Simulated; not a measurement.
# Al-Ir stack of (111) layers: lattice stability ahead of a resistivity run

The plan: relax Al-Ir stack of (111) layers, check its phonons, and, if the lattice is stable, compute its Eliashberg function and ρ(T).

Program: an electronic-structure code. Level of theory: DFT PBEsol, scalar-relativistic, plane waves, PAW; PAW set soft_1. Results are calculated unless marked as measured.

### 1. Starting point

The cell holds 2 atoms: 1 Al and 1 Ir. Its edges and angles: a = 2.715 Å, b = 2.715 Å, c = 13.217 Å, α = 90.0°, β = 90.0°, γ = 120.0°. Vacuum lies along c.

### 2. Rough relaxation

The start is far from rest, so a relaxation with loose thresholds does the first part.

input.yaml reads:

```yaml
crystal:
  lattice:
    - [2.71529, 0.0, 0.0]
    - [-1.35765, 2.35151, 0.0]
    - [0.0, 0.0, 13.21703]
  atoms:
    - { symbol: Al, position: [0.0, 0.0, 0.41612995] }
    - { symbol: Ir, position: [0.33333333, 0.66666667, 0.58387005] }
  periodic: [true, true, false]
kpoints:
  mp_grid: { grid: [9, 9, 1] }
hamiltonian:
  xc: pbesol
  pseudopotentials: { kind: paw, paw: { folder: soft_1 }, xc_functional: pbe }
scf:
  occupations: { method: gaussian, width: 0.1 }
output:
  forces: true
  stress: true
  eigenvalues: true
relax:
  adjacent_minimum: "off"
  f_tol: 0.05
  max_steps: 80
  cell: { stress_2d_tol: 0.02 }
```

Run with:

```sh
> dft run input.yaml --threads 4 --pin off --max-ram 20480MiB --backend cpu --events-out ev --progress --plain --runs-dir out
```

Numbers of over 12 decimals in the logs are rounded to 6 here.

The log of the run:

```text
Warning: crystal.periodic: the lattice vector that does not repeat stood 0.000° off the slab's normal, 13.217 Å along it as the deck builds it. The run solves the slab on a vector along the normal, 28.234 Å long, with every atom where it was (on the deck's vector they left 11.00 Å outside them, and the widest stretch free of ions among them is 2.22 Å). A fractional position that the run reports is one of the run's ce [...]
The last accepted step is kept in <dir> (removed where the run ends without a failure and the disk answers)
crystal.periodic: the lattice vector that does not repeat stood 0.000° off the slab's normal, 13.217 Å along it as the deck builds it. The run solves the slab on a vector along the normal, 28.234 Å long, with every atom where it was (on the deck's vector they left 11.00 Å outside them, and the widest stretch free of ions among them is 2.22 Å). A fractional position that the run reports is one of the run's cell, which [...]
Engine: dft, aarch64-unknown-linux-gnu
Pseudopotentials: kind: paw
Pseudopotential: Al, paw, valence charge 3, recommended cutoff 420 eV (normal), soft_1/Al.paw
Pseudopotential: Ir, paw, valence charge 17, recommended cutoff 420 eV (normal), soft_1/Ir.paw
Functional definition: PBEsol
  exchange = pbesol_x
  correlation = pbesol_c
Crystal: 2 atoms, lattice volume = 180.275 Å³
Basis set: ecut = 420 eV, 3545 PW (Γ), exchange–correlation on 40×40×384 points (8 copies of the dense FFT grid, shifted against one another)
Bands: 14, of which v1, the nominal top of the filled ones, is band 10 counted from 1 (9 counted from 0)
Symmetry: 6 space group operations
Space group: P3m1 (ITA 156), of the structure as read, at distance tolerance 5.6e-5 Å
k-points: 12 of 81 (time reversal used)
Non-local potential: Al, projectors of the file, l = 0: 2, l = 1: 2, l = 2: 1
Non-local potential: Ir, projectors of the file, l = 0: 3, l = 1: 2, l = 2: 2, l = 3: 1
PAW form: soft (Blöchl's): semilocal exchange-correlation on the pseudo side does not see the compensation charge
PAW frozen core: Al, regenerated for the run's functional, and the local potential with it (the file was generated under x = pbe(κ = 0.804, μ = 0.219515), c = pbe(β = 0.066725))
PAW frozen core: Ir, regenerated for the run's functional, and the local potential with it (the file was generated under x = pbe(κ = 0.804, μ = 0.219515), c = pbe(β = 0.066725))
PAW one-centre angular grid: Al, 110 points (default); XC on 64 Gauss nodes
PAW one-centre angular grid: Ir, 590 points (default); XC on 64 Gauss nodes
Initial density: superposition of atomic densities (neutral atoms: chi_scale 0, normalization atom)
Initial wavefunctions: pseudopotential atomic-orbital guess
Functional: x = pbesol(κ = 0.804, μ = 0.123457), c = pbesol(β = 0.046)
SCF iter   1: F=—  HF=-12324.749339 eV  |F-HF|=—  |Δ(HF+E_count)|=         —  Δρ=2.20e-2  dr2=3.03e0  ethr=3.10e-3  ⟨swp⟩=14.1  Hψ=1899  notcnv=0
preconditioner: auto → LDOS  [metal: Δε(μ)=0.056 eV  Ē_g=7.448 eV  σ=0.100 eV  W_gap=0.31  n_scr=16 (ndim 8)  ℏωp=9.6 eV  f_vac=0.744  D(μ)=2.81/eV (n_scr^D=14)  β→1.0]
SCF iter   2: F=—  HF=-12324.563198 eV  |F-HF|=—  |Δ(HF+E_count)|=   1.86e-1  Δρ=1.98e-2  dr2=2.63e0  ethr=3.10e-3  ⟨swp⟩=5.0  Hψ=668  notcnv=0  defer=1
SCF iter   3: F=—  HF=-12324.189956 eV  |F-HF|=—  |Δ(HF+E_count)|=   3.73e-1  Δρ=4.03e-3  dr2=2.28e-1  ethr=3.10e-3  ⟨swp⟩=4.3  Hψ=526  notcnv=0  defer=1
SCF iter   4: F=—  HF=-12324.169210 eV  |F-HF|=—  |Δ(HF+E_count)|=   2.07e-2  Δρ=1.45e-3  dr2=3.78e-3  ethr=1.14e-3  ⟨swp⟩=3.3  Hψ=378  notcnv=0  defer=1
SCF iter   5: F=—  HF=-12324.168544 eV  |F-HF|=—  |Δ(HF+E_count)|=   6.66e-4  Δρ=4.56e-4  dr2=6.73e-4  ethr=1.89e-5  ⟨swp⟩=4.2  Hψ=432  notcnv=0  defer=1
SCF iter   6: F=—  HF=-12324.168574 eV  |F-HF|=—  |Δ(HF+E_count)|=   2.93e-5  Δρ=1.14e-4  dr2=7.38e-5  ethr=3.37e-6  ⟨swp⟩=3.3  Hψ=339  notcnv=0  defer=1
SCF iter   7: F=—  HF=-12324.168599 eV  |F-HF|=—  |Δ(HF+E_count)|=   2.49e-5  Δρ=4.35e-5  dr2=3.84e-6  ethr=3.69e-7  ⟨swp⟩=2.8  Hψ=269  notcnv=0  defer=1
SCF iter   8: F=—  HF=-12324.168604 eV  |F-HF|=—  |Δ(HF+E_count)|=   5.31e-6  Δρ=1.05e-5  dr2=3.59e-7  ethr=1.92e-8  ⟨swp⟩=3.7  Hψ=387  notcnv=0  defer=1
iter 9 did not close the SCF: its close was put off until two iterations running show no level that it waits for move by more than its bar (scf_convergence_deferred on its scf_iter line)
SCF iter   9: F=-12324.168604 eV  HF=-12324.168604 eV  |F-HF|=1.64e-8  |Δ(HF+E_count)|=   4.63e-8  Δρ=2.89e-6  dr2=5.37e-8  ethr=5.00e-10  ⟨swp⟩=14.9  Hψ=1251  notcnv=0
iter 10 did not close the SCF: its close was put off until two iterations running show no level that it waits for move by more than its bar (scf_convergence_deferred on its scf_iter line)
SCF iter  10: F=-12324.168604 eV  HF=-12324.168604 eV  |F-HF|=2.18e-9  |Δ(HF+E_count)|=   2.39e-8  Δρ=7.21e-7  dr2=9.13e-10  ethr=2.69e-10  ⟨swp⟩=5.4  Hψ=860  notcnv=0
SCF iter  11: F=-12324.168604 eV  HF=-12324.168604 eV  |F-HF|=1.19e-9  |Δ(HF+E_count)|=   1.50e-9  Δρ=1.17e-7  dr2=1.81e-11  ethr=4.56e-12  ⟨swp⟩=3.9  Hψ=749  notcnv=0
SCF 1 converged in 11 iterations: F = -12324.168604 eV  dr2 = 1.81e-11
  greatest PAW one-centre occupation: 1.000 electrons in one spin orbital (limit 2), on the Ir atom at site 1 (counted from 0), in its partial waves of l = 0
relax step   1: F+E_penalty+E_count = -12324.16860395 eV  Δ(F+E_penalty+E_count) = +0.000e0 eV  max|allowed force component| = 1.094e0 eV/Å  Δτ_max = 0.0000 Å  P = -6.388 N/m  Ω = 180.275 Å³  fix = [c, alpha, beta]  reactions: c -0.000 N/m  (11 SCF iters, dr2 threshold 1.00e-7 eV, accepted)
Crystal: 2 atoms, lattice volume = 170.964 Å³
Basis set: ecut = 420 eV, 3437 PW (Γ), exchange–correlation on 40×40×384 points (8 copies of the dense FFT grid, shifted against one another)
Initial density: handed on by an earlier stage of this run
Initial wavefunctions: those handed on with the density
iter 1 solved again at ethr=1.94e-3 eV; its pass at ethr=3.10e-3 eV (dr2=3.89e-1 eV) is discarded
SCF iter   1: F=—  HF=-12324.331431 eV  |F-HF|=—  |Δ(HF+E_count)|=         —  Δρ=1.07e-2  dr2=3.94e-1  ethr=1.94e-3  ⟨swp⟩=1.0  Hψ=1826  notcnv=0
preconditioner: auto → LDOS  [metal: Δε(μ)=0.026 eV  Ē_g=7.736 eV  σ=0.100 eV  W_gap=0.14  n_scr=16 (ndim 8)  ℏωp=9.8 eV  f_vac=0.766  D(μ)=2.53/eV (n_scr^D=14)  β→1.0]
SCF iter   2: F=—  HF=-12324.390400 eV  |F-HF|=—  |Δ(HF+E_count)|=   5.90e-2  Δρ=9.58e-3  dr2=1.08e0  ethr=1.94e-3  ⟨swp⟩=5.8  Hψ=526  notcnv=0  defer=1  recentre
[...]
SCF iter   3: F=—  HF=-12324.303126 eV  |F-HF|=—  |Δ(HF+E_count)|=   2.35e-2  Δρ=9.59e-4  dr2=2.69e-3  ethr=2.89e-4  ⟨swp⟩=3.0  Hψ=437  notcnv=0  defer=1
SCF iter   4: F=—  HF=-12324.302759 eV  |F-HF|=—  |Δ(HF+E_count)|=   3.68e-4  Δρ=1.63e-4  dr2=2.74e-4  ethr=1.34e-5  ⟨swp⟩=3.8  Hψ=394  notcnv=0  defer=1
SCF iter   5: F=—  HF=-12324.302772 eV  |F-HF|=—  |Δ(HF+E_count)|=   1.32e-5  Δρ=1.05e-4  dr2=8.22e-5  ethr=1.37e-6  ⟨swp⟩=2.9  Hψ=311  notcnv=0  defer=1
SCF iter   6: F=—  HF=-12324.302762 eV  |F-HF|=—  |Δ(HF+E_count)|=   9.98e-6  Δρ=3.64e-5  dr2=9.21e-6  ethr=4.11e-7  ⟨swp⟩=2.3  Hψ=248  notcnv=0  defer=1
SCF iter   7: F=—  HF=-12324.302763 eV  |F-HF|=—  |Δ(HF+E_count)|=   1.41e-6  Δρ=2.00e-5  dr2=1.38e-6  ethr=4.60e-8  ⟨swp⟩=3.5  Hψ=373  notcnv=0  defer=1
SCF iter   8: F=-12324.302763 eV  HF=-12324.302763 eV  |F-HF|=2.84e-8  |Δ(HF+E_count)|=   1.79e-7  Δρ=4.59e-6  dr2=6.50e-8  ethr=1.00e-9  ⟨swp⟩=11.6  Hψ=1399  notcnv=0
SCF 3 converged in 8 iterations: F = -12324.302763 eV  dr2 = 6.50e-8
relax step   3: F+E_penalty+E_count = -12324.30276295 eV  Δ(F+E_penalty+E_count) = -4.503e-2 eV  max|allowed force component| = 1.716e-1 eV/Å  Δτ_max = 0.0376 Å  P = -0.284 N/m  Ω = 175.837 Å³  energy of the carried Pulay correction = +2.281e-4 eV  fix = [c, alpha, beta]  reactions: c -0.000 N/m  (8 SCF iters, dr2 threshold 2.00e-7 eV, accepted)
[...]
relax step   4: F+E_penalty+E_count = -12324.30538551 eV  Δ(F+E_penalty+E_count) = -2.623e-3 eV  max|allowed force component| = 7.081e-2 eV/Å  Δτ_max = 0.0108 Å  P = +0.310 N/m  Ω = 175.868 Å³  energy of the carried Pulay correction = +2.264e-4 eV  fix = [c, alpha, beta]  reactions: c +0.000 N/m  (7 SCF iters, dr2 threshold 2.00e-7 eV, accepted)
[...]
relax step   5: F+E_penalty+E_count = -12324.30677880 eV  Δ(F+E_penalty+E_count) = -1.393e-3 eV  max|allowed force component| = 1.140e-2 eV/Å  Δτ_max = 0.0126 Å  P = +0.473 N/m  Ω = 176.632 Å³  energy of the carried Pulay correction = +1.868e-4 eV  fix = [c, alpha, beta]  reactions: c +0.000 N/m  (9 SCF iters, dr2 threshold 2.00e-7 eV, accepted)
[...]
relax step   6: F+E_penalty+E_count = -12324.30720643 eV  Δ(F+E_penalty+E_count) = -4.276e-4 eV  max|allowed force component| = 5.458e-3 eV/Å  Δτ_max = 0.0051 Å  P = +0.065 N/m  Ω = 177.579 Å³  energy of the carried Pulay correction = +1.379e-4 eV  fix = [c, alpha, beta]  reactions: c +0.000 N/m  (8 SCF iters, dr2 threshold 2.00e-7 eV, accepted)
[...]
relax step   7: F+E_penalty+E_count = -12324.30720806 eV  Δ(F+E_penalty+E_count) = -1.631e-6 eV  max|allowed force component| = 1.066e-4 eV/Å  Δτ_max = 0.0000 Å  P = +0.000 N/m  Ω = 177.669 Å³  energy of the carried Pulay correction = +1.332e-4 eV  fix = [c, alpha, beta]  reactions: c +0.000 N/m  (7 SCF iters, dr2 threshold 6.99e-9 eV, accepted)
Initial wavefunctions: pseudopotential atomic-orbital guess (no wavefunctions were taken with the density)
iter 1 solved again at ethr=1.66e-6 eV; its pass at ethr=3.10e-3 eV (dr2=3.32e-4 eV) is discarded
SCF iter   1: F=—  HF=-12324.307088 eV  |F-HF|=—  |Δ(HF+E_count)|=         —  Δρ=9.93e-6  dr2=3.25e-8  ethr=1.66e-6  ⟨swp⟩=5.3  Hψ=2503  notcnv=0
eigensolver tolerance schedule: the retry pair's looser diagonalisation over-reported the residual by 10232.60 of it (diagonalisation noise at an unbounded share of the residual, at the tolerance the schedule requests for it); recorded, not acted on — ethr = c·dr2/N_el stays at c = 1.0e-1
preconditioner: auto → LDOS  [metal: Δε(μ)=0.015 eV  Ē_g=7.298 eV  σ=0.100 eV  W_gap=0.09  n_scr=16 (ndim 8)  ℏωp=9.7 eV  f_vac=0.764  D(μ)=3.10/eV (n_scr^D=14)  β→1.0]
SCF iter   2: F=—  HF=-12324.307087 eV  |F-HF|=—  |Δ(HF+E_count)|=   1.21e-6  Δρ=3.93e-6  dr2=2.76e-8  ethr=1.62e-10  ⟨swp⟩=6.8  Hψ=699  notcnv=0
SCF iter   3: F=—  HF=-12324.307087 eV  |F-HF|=—  |Δ(HF+E_count)|=   4.38e-9  Δρ=1.55e-6  dr2=6.36e-9  ethr=1.38e-10  ⟨swp⟩=3.7  Hψ=358  notcnv=0
SCF iter   4: F=—  HF=-12324.307087 eV  |F-HF|=—  |Δ(HF+E_count)|=   4.70e-9  Δρ=5.76e-7  dr2=1.53e-9  ethr=3.18e-11  ⟨swp⟩=3.3  Hψ=332  notcnv=0
SCF iter   5: F=—  HF=-12324.307087 eV  |F-HF|=—  |Δ(HF+E_count)|=  8.91e-10  Δρ=1.32e-7  dr2=3.03e-10  ethr=7.65e-12  ⟨swp⟩=1.8  Hψ=235  notcnv=0
SCF iter   6: F=—  HF=-12324.307087 eV  |F-HF|=—  |Δ(HF+E_count)|=  8.44e-10  Δρ=7.45e-8  dr2=7.98e-11  ethr=1.52e-12  ⟨swp⟩=2.3  Hψ=262  notcnv=0
SCF iter   7: F=—  HF=-12324.307087 eV  |F-HF|=—  |Δ(HF+E_count)|=  3.07e-10  Δρ=2.17e-8  dr2=3.79e-12  ethr=1.00e-12  ⟨swp⟩=1.6  Hψ=199  notcnv=0
SCF iter   8: F=-12324.307087 eV  HF=-12324.307087 eV  |F-HF|=1.82e-11  |Δ(HF+E_count)|=  1.82e-12  Δρ=1.90e-8  dr2=1.31e-12  ethr=1.00e-12  ⟨swp⟩=14.2  Hψ=1372  notcnv=0
SCF 8 converged in 8 iterations: F = -12324.307087 eV  dr2 = 1.31e-12
relax step   8: F+E_penalty+E_count = -12324.30708666 eV  Δ(F+E_penalty+E_count) = +1.214e-4 eV  max|allowed force component| = 8.861e-5 eV/Å  Δτ_max = 0.0000 Å  P = +0.001 N/m  Ω = 177.669 Å³  fix = [c, alpha, beta]  reactions: c +0.000 N/m  stress off target by 5.07e-4 N/m on what of the cell is left free  SCF on the basis re-selected at this cell (its energy is not comparable with the rows above)  (8 SCF iters)
basis re-selected at this cell: Δ(F+E_penalty+E_count) = +1.214e-4 eV, ΔP = +0.000 N/m vs the last step (what re-selecting the basis moved, of the pressure what is left beyond the Pulay correction that the steps carried, after the strain that the cell walked since its last selection, with what the two solves' SCF thresholds leave and, on support functions, any second-order correction that the steps lacked; it is no m [...]
SCF converged after 8 iterations
Free energy (F): -12324.307087 eV
Harris-Foulkes:  -12324.307087 eV  (|F-HF|=1.82e-11)
Internal energy: -12324.291563 eV  (E = F + TS)
E sigma→0 (E₀):  -12324.299325 eV
Entropy (-TS):   -0.015524 eV (-7.762 meV/atom)
Fermi energy:    -4.859705 eV
--- Per-component energies (eV) ---
  E_band       = -617.940370
  E_kinetic    = 564.322787
  E_local      = -36605.329508  (includes V_loc(G=0)·N_el)
  E_nonlocal   = 204.145723
  E_hartree    = 17895.571394
  E_xc         = -265.950400
  E_vxc        = -284.995800  (∫ρ·V_xc dr)
  E_paw        = -9587.283550  (= ΣΔE_a)
  E_vpaw       = -287.226713  (= ΣTr[D̂ρ^β])
  E_aug_tail   = 0.000362  (compensation charges beyond the density's cutoff)
  E_ewald      = 15469.947140
  E_core_change = 0.284487  (= ΣΔE_core)
  E_smearing   = -0.015524  (= −TS)
  E_closure    = -0.000000  (closes the sum)
  Σ components = -12324.307087   (vs F -12324.307087, Δ=0.00e0)
--- Forces (eV/Å), atoms counted from 1 ---
  atom   1  Al    -0.00000000    -0.00000000     0.00008875
  atom   2  Ir    -0.00000000    -0.00000000    -0.00008848
  max |Σ_I F_I| component: 2.67e-7 eV/Å
--- 2D stress c σ (N/m, compression-positive) ---
        0.000507       0.000000       0.000000
        0.000000       0.000507      -0.000000
        0.000000      -0.000000       0.000000
  P = ½ c Tr σ = 0.0005 N/m
--- Band table (eV; the first three rows and the last of 12) ---
  k-point 0: bands = [... 6 lower, -7.8727, -7.7712, -7.7712, -5.4544, -4.8628, -4.8628, -1.1920, 0.0523]
  k-point 1: bands = [... 6 lower, -8.1026, -7.6547, -7.3643, -6.4455, -4.9929, -3.9624, -0.8020, 0.3783]
  k-point 2: bands = [... 6 lower, -8.4862, -7.5701, -7.0501, -6.2337, -5.2962, -2.8210, 0.1968, 1.3011]
  k-point 11: bands = [... 6 lower, -8.1283, -7.8724, -7.8301, -4.2160, -3.6050, -2.3195, 0.8360, 1.8758]
--- Relaxed structure (7 steps of the walk, 7 accepted, 1 SCFs on fresh bases) ---
  F+E_penalty+E_count = -12324.30708666 eV   max|allowed force component| = 8.861e-5 eV/Å   (the final SCF, on the basis selected at the relaxed cell)
  cell:  # Å, volume = 177.6690 Å³
    - [2.695591, 2.8658081543484514e-6, 0]
    - [-1.347798, 2.334449, 0]
    - [0, 0, 28.234052]
  atoms:
    - { symbol: Al, position: [-2.101011752936904e-17, 4.375289210256832e-17, 0.198561] }
    - { symbol: Ir, position: [0.333333, 0.666667, 0.269563] }
```

Elapsed: 11 s, on 4 threads of Arm Neoverse V2, shared host; peak memory 0.45 GiB.

Step by step:

```csv
step,energy less that of the first step (eV),largest force component (eV/Å),volume (Å³)
1,0.0000,1.0940,180.28
2,-0.0891,0.5929,170.96
3,-0.1342,0.1716,175.84
4,-0.1368,0.0708,175.87
5,-0.1382,0.0114,176.63
6,-0.1386,0.0055,177.58
7,-0.1386,0.0001,177.67
8*,-0.1385,0.0001,177.67
```

Relaxation steps marked * repeat the geometry before them on a plane-wave basis chosen anew for their cell, so energy and pressure can jump there.

The run keeps the 6 symmetry operations that it works with, so distortions that break them were not tested.

```csv
cell as run,before,after,change
a (Å),2.715,2.696,-0.7 %
b (Å),2.715,2.696,-0.7 %
```

The atoms that moved most (Å, along periodic axes as changes of fractional coordinates times the final cell, across vacuum about the mean position):

```csv
atom,dx,dy,dz,length
Al1,0.000,0.000,0.106,0.106
Ir2,0.000,0.000,-0.106,0.106
```

The relaxed structure:

```
Al Ir
1.0
     2.69559    0.00000    0.00000
    -1.34780    2.33445    0.00000
     0.00000    0.00000   28.23405
Al Ir
1 1
Direct
  0.00000 0.00000 0.19856
  0.33333 0.66667 0.26956
```

Numbers from this step:

```yaml
metallic_on_mesh: yes
gap_on_the_k_mesh: 0 eV
```

The relaxation ends with a largest force component of 8.9e-5 eV/Å.

(Part 1 of 4 ends here.)

[Logs are printed without paths, hosts, clocks, repeated set-up lines and the standing remarks that a program may print on its own settings, such as how far it seeks lower states.]

[Hosts, paths, dates, database ids (printed as entryN), source tags and the programs' standing remarks are cut or masked in the printed files.]
